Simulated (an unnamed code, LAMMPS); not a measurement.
# Amorphous ZrO2 at 5.04 g/cm^3 (84 atoms): geometry optimisation, part 2 of 2

How does amorphous ZrO2 at 5.04 g/cm^3 (84 atoms) relax, and what do bonds, charges and levels look like afterwards?

unnamed code; Kohn-Sham DFT, PBE, PAW (set soft_2), plane waves.

The cell: 28 Zr and 56 O. The quench rate of 50 K/ps is many orders above laboratory rates. The network of bonds at the start is that of the classical potential that made the cell. Only the Γ point is sampled in the main run, in a cell whose shortest periodic width is 10 Å.

So far. Step 4 (Relaxation): The relaxation changed the energy by -25.4 meV/atom, and atoms moved by 0.27 Å r.m.s., 0.71 Å at most. Step 7 (K-mesh 2×2×2): Forces differ from those of the single point at the relaxed geometry by 18 meV/Å r.m.s.; the energy by -0.96 meV/atom and the gap by -0.094 eV. It took 2.8 min and 10 cycles; the reference's time can't be set against it, since the two runs asked for unlike analyses.

## (8) Functional HSE06

HSE06 mixes in a quarter of exact exchange at short range, which counters self-interaction, at a higher cost.

This step: Kohn-Sham DFT, HSE06, PAW (set soft_2), plane waves (unnamed code).

input.yaml

```yaml
crystal:
  lattice:
    - [10.4337, 0.0, 0.0]
    - [0.0, 10.4337, 0.0]
    - [0.0, 0.0, 10.4337]
  atoms:
    [... the 84 atom lines of step 6 ...]
kpoints:
  mp_grid: { grid: [1, 1, 1] }
hamiltonian:
  xc: hse06
scf:
  occupations: { method: fermi_dirac, width: 0.025 }
output:
  forces: true
  stress: true
  populations: true
  dos:
    method: { smearing: { sigma: 0.08 } }
    de: 0.05
    projected: { site_lists: { O: [O], Zr: [Zr] } }
  eigenvalues: true
```

Run with:

```sh
> dft run input.yaml --threads 4 --pin off --max-ram 8192MiB --backend cpu --events-out ev --progress --plain --runs-dir out
```

Elapsed: 4.9 min, on 4 threads of Arm Neoverse V2, shared host; peak memory 4.1 GiB.

The program notes that the exchange threshold is loose for the stress and the SCF threshold is loose for the stress.

Geometry and reference: those of the single point at the relaxed geometry.

Forces differ from those of the single point at the relaxed geometry by 120 meV/Å r.m.s.; the pressure by -5.2 GPa and the gap by +1.5 eV. It took 4.9 min and 20 cycles; the reference's time can't be set against it, since the two runs asked for unlike analyses.

Read from the output:

- free energy: -149115.2282 eV
- free energy per atom: -1775.1813 eV/atom
- SCF cycles: 20
- pressure: -8.679 GPa
- r.m.s. force component: 0.1208 eV/Å
- longest force: 0.5421 eV/Å
- Fermi energy: 9.872 eV
- gap (highest filled to lowest empty level): 5.088 eV
- spilling of the projection: 0.005008

Length of the force by element and coordination:

```
element  coordination  atoms  mean length of the force (eV/Å)  spread   least   most
      O           all     56                            0.194  0.0908   0.053  0.542
      O             2      5                            0.292   0.138   0.155  0.542
      O             3     42                            0.189  0.0781   0.053  0.379
      O             4      9                            0.165  0.0772  0.0605  0.304
     Zr           all     28                            0.181  0.0821  0.0875  0.406
     Zr             5      2                            0.252  0.0329   0.219  0.285
     Zr             6     20                            0.184  0.0881  0.0893  0.406
     Zr             7      6                            0.146  0.0478  0.0875  0.226
```

Löwdin charges by element and coordination (they lack the spilled electrons, 0.040 e an atom on average):

```
element  coordination  atoms  mean charge (e)  spread   least    most
      O           all     56           -0.750  0.0306  -0.792  -0.660
      O             2      5           -0.706  0.0279  -0.739  -0.660
      O             3     42           -0.751  0.0278  -0.792  -0.674
      O             4      9           -0.768  0.0192  -0.787  -0.731
     Zr           all     28             1.62  0.0272    1.57    1.67
     Zr             5      2             1.62  0.0105    1.61    1.63
     Zr             6     20             1.62  0.0316    1.57    1.67
     Zr             7      6             1.62  0.0091    1.60    1.63
```

Density of states as counts of states in windows of 1 eV (from the Fermi level), total and the larger projections:

```
from (eV)  to (eV)  total   O p  Zr d
      -14       -8    0.0   0.0   0.0
       -8       -7   19.1  13.3   4.7
       -7       -6   73.3  52.8  17.2
       -6       -5   67.3  52.5  11.6
       -5       -4   73.8  63.1   7.5
       -4       -3   81.1  74.2   4.5
       -3       -2   21.4  20.1   0.9
       -2        2    0.0   0.0   0.0
        2        3   16.7   1.4  14.0
        3        4   59.5   5.7  50.0
        4        5   66.5   8.8  52.1
```

Between -26 and -14 eV lie 112 more states.

The stored curve holds about 448 of the 672 electrons; the rest, give or take the few that broadening carries across the Fermi level, lie in deeper levels below its range.

The levels nearest the highest filled one (over half full), pooled over k-points and spins:

```
level less the highest filled one (eV)  occupation
                                -0.253           2
                                -0.190           2
                                -0.130           2
                               -0.0725           2
                               -0.0579           2
                                     0           2
                                  5.09           0
                                  5.13           0
                                  5.23           0
                                  5.33           0
                                  5.34           0
                                  5.40           0
```

## (9) Functional r2SCAN (500 eV)

The meta-GGA r2SCAN uses the kinetic energy density as well as the density and its gradient. Besides, the cutoff goes from 420 to 500 eV.

This step: Kohn-Sham DFT, r2SCAN, PAW (set soft_2), plane waves (unnamed code).

input.yaml, as its differences from that of step 8:

```diff
@@ -10,3 +10,3 @@
 hamiltonian:
-  xc: hse06
+  xc: r2scan
 scf:
```

The job ended after 41 s (4 threads; peak memory 3.3 GiB; 2.7 min of CPU time).

Geometry and reference: those of the single point at the relaxed geometry.

Forces differ from those of the single point at the relaxed geometry by 41 meV/Å r.m.s.; the pressure by -3.2 GPa and the gap by +0.46 eV. It took 41 s and 10 cycles; the reference's time can't be set against it, since the two runs asked for unlike analyses.

## (10) Functional PBEsol

PBEsol restores the gradient expansion of exchange for slowly varying densities and usually gives shorter bonds in solids than PBE.

This step: Kohn-Sham DFT, PBEsol, PAW (set soft_2), plane waves (unnamed code).

input.yaml, as its differences from that of step 9:

```diff
@@ -10,3 +10,3 @@
 hamiltonian:
-  xc: r2scan
+  xc: pbesol
 scf:
```

It took 19 s on 4 threads; peak memory 1.6 GiB.

Geometry and reference: those of the single point at the relaxed geometry.

Forces differ from those of the single point at the relaxed geometry by 70 meV/Å r.m.s.; the pressure by -5.3 GPa and the gap by -0.056 eV.

## (11) Cost against change

Each row is set against the single point at the relaxed geometry (Kohn-Sham DFT, PBE, PAW (set soft_2), plane waves; r.m.s. force component 0.00833 eV/Å). Energies are set beside the reference only for runs with its functional, potentials and electron count. Times are for 4 threads of Arm Neoverse V2, shared host. The reference's time includes grids, which some other runs skip.

```
                       run  Δ force, r.m.s. (meV/Å)  Δ energy (meV/atom)  Δ pressure (GPa)  Δ gap (eV)  cycles     time  host memory (GiB)
                 reference                        -                    -                 -           -      10     19 s                1.6
              k-mesh 2×2×2                     18.0               -0.956            0.0108     -0.0938      10  2.8 min                6.1
          functional HSE06                      120                    -             -5.18        1.51      20  4.9 min                4.1
functional r2SCAN (500 eV)                     40.9                    -             -3.21       0.455      10     41 s                3.3
         functional PBEsol                     69.6                    -             -5.29      -0.056      11     19 s                1.6
```

## (12) Summary of results

| Item | Value |
| --- | --- |
| energy change in the relaxation | -25.37 meV/atom |
| r.m.s. displacement | 0.272 Å |
| largest displacement | 0.714 Å |
| free energy per atom | -1774.5003 eV/atom |
| pressure | -3.498 GPa |
| r.m.s. force component | 0.00833 eV/Å |
| gap (highest filled to lowest empty level) | 3.576 eV |
| wall time of the 7 DFT runs | 11 min |

**Reading.** Relaxation lowers the energy by 25.4 meV/atom and moves atoms by 0.27 Å r.m.s.; the r.m.s. force component goes from 0.39 to 0.0083 eV/Å. By the final cutoffs 5 of 171 bonded pairs parted and 6 joined. First to last step the energy falls by 2.131 eV; the largest move, 0.71 Å, is that of Zr17. The O-Zr bonds go from 2.166 Å (spread 0.121) to 2.162 Å (spread 0.132), and their number from 171 to 172. With the cutoffs above, 75 % of O atoms have 3 and 71 % of Zr atoms have 6 bonded neighbours. Between filled and empty levels lie 3.58 eV (at Γ alone); a semilocal functional tends to put such gaps too low. In a disordered cell it changes from sample to sample, and tail or defect levels can set it.

Among the changes of functional, dispersion, potentials or spin set against this reference, functional HSE06 moves the forces most, by 120 meV/Å r.m.s. The gap changes by +1.51 eV with HSE06.

What to keep in mind: The network of bonds at the start is that of the classical potential that made the cell; in DFT 5 of its 171 bonded pairs passed out of the cutoffs and 6 came within them. The stress is far from hydrostatic: its diagonal is -3.6, -1.5, -5.4 GPa, compression counted positive. The pressure of -3.5 GPa shows the cell to be stretched for this functional.

[Logs are printed without paths, hosts, clocks, repeated set-up lines and the standing remarks that a program may print on its own settings, such as how far it seeks lower states.]

[Hosts, paths, dates, database ids (printed as entryN), source tags and the programs' standing remarks are cut or masked in the printed files.]
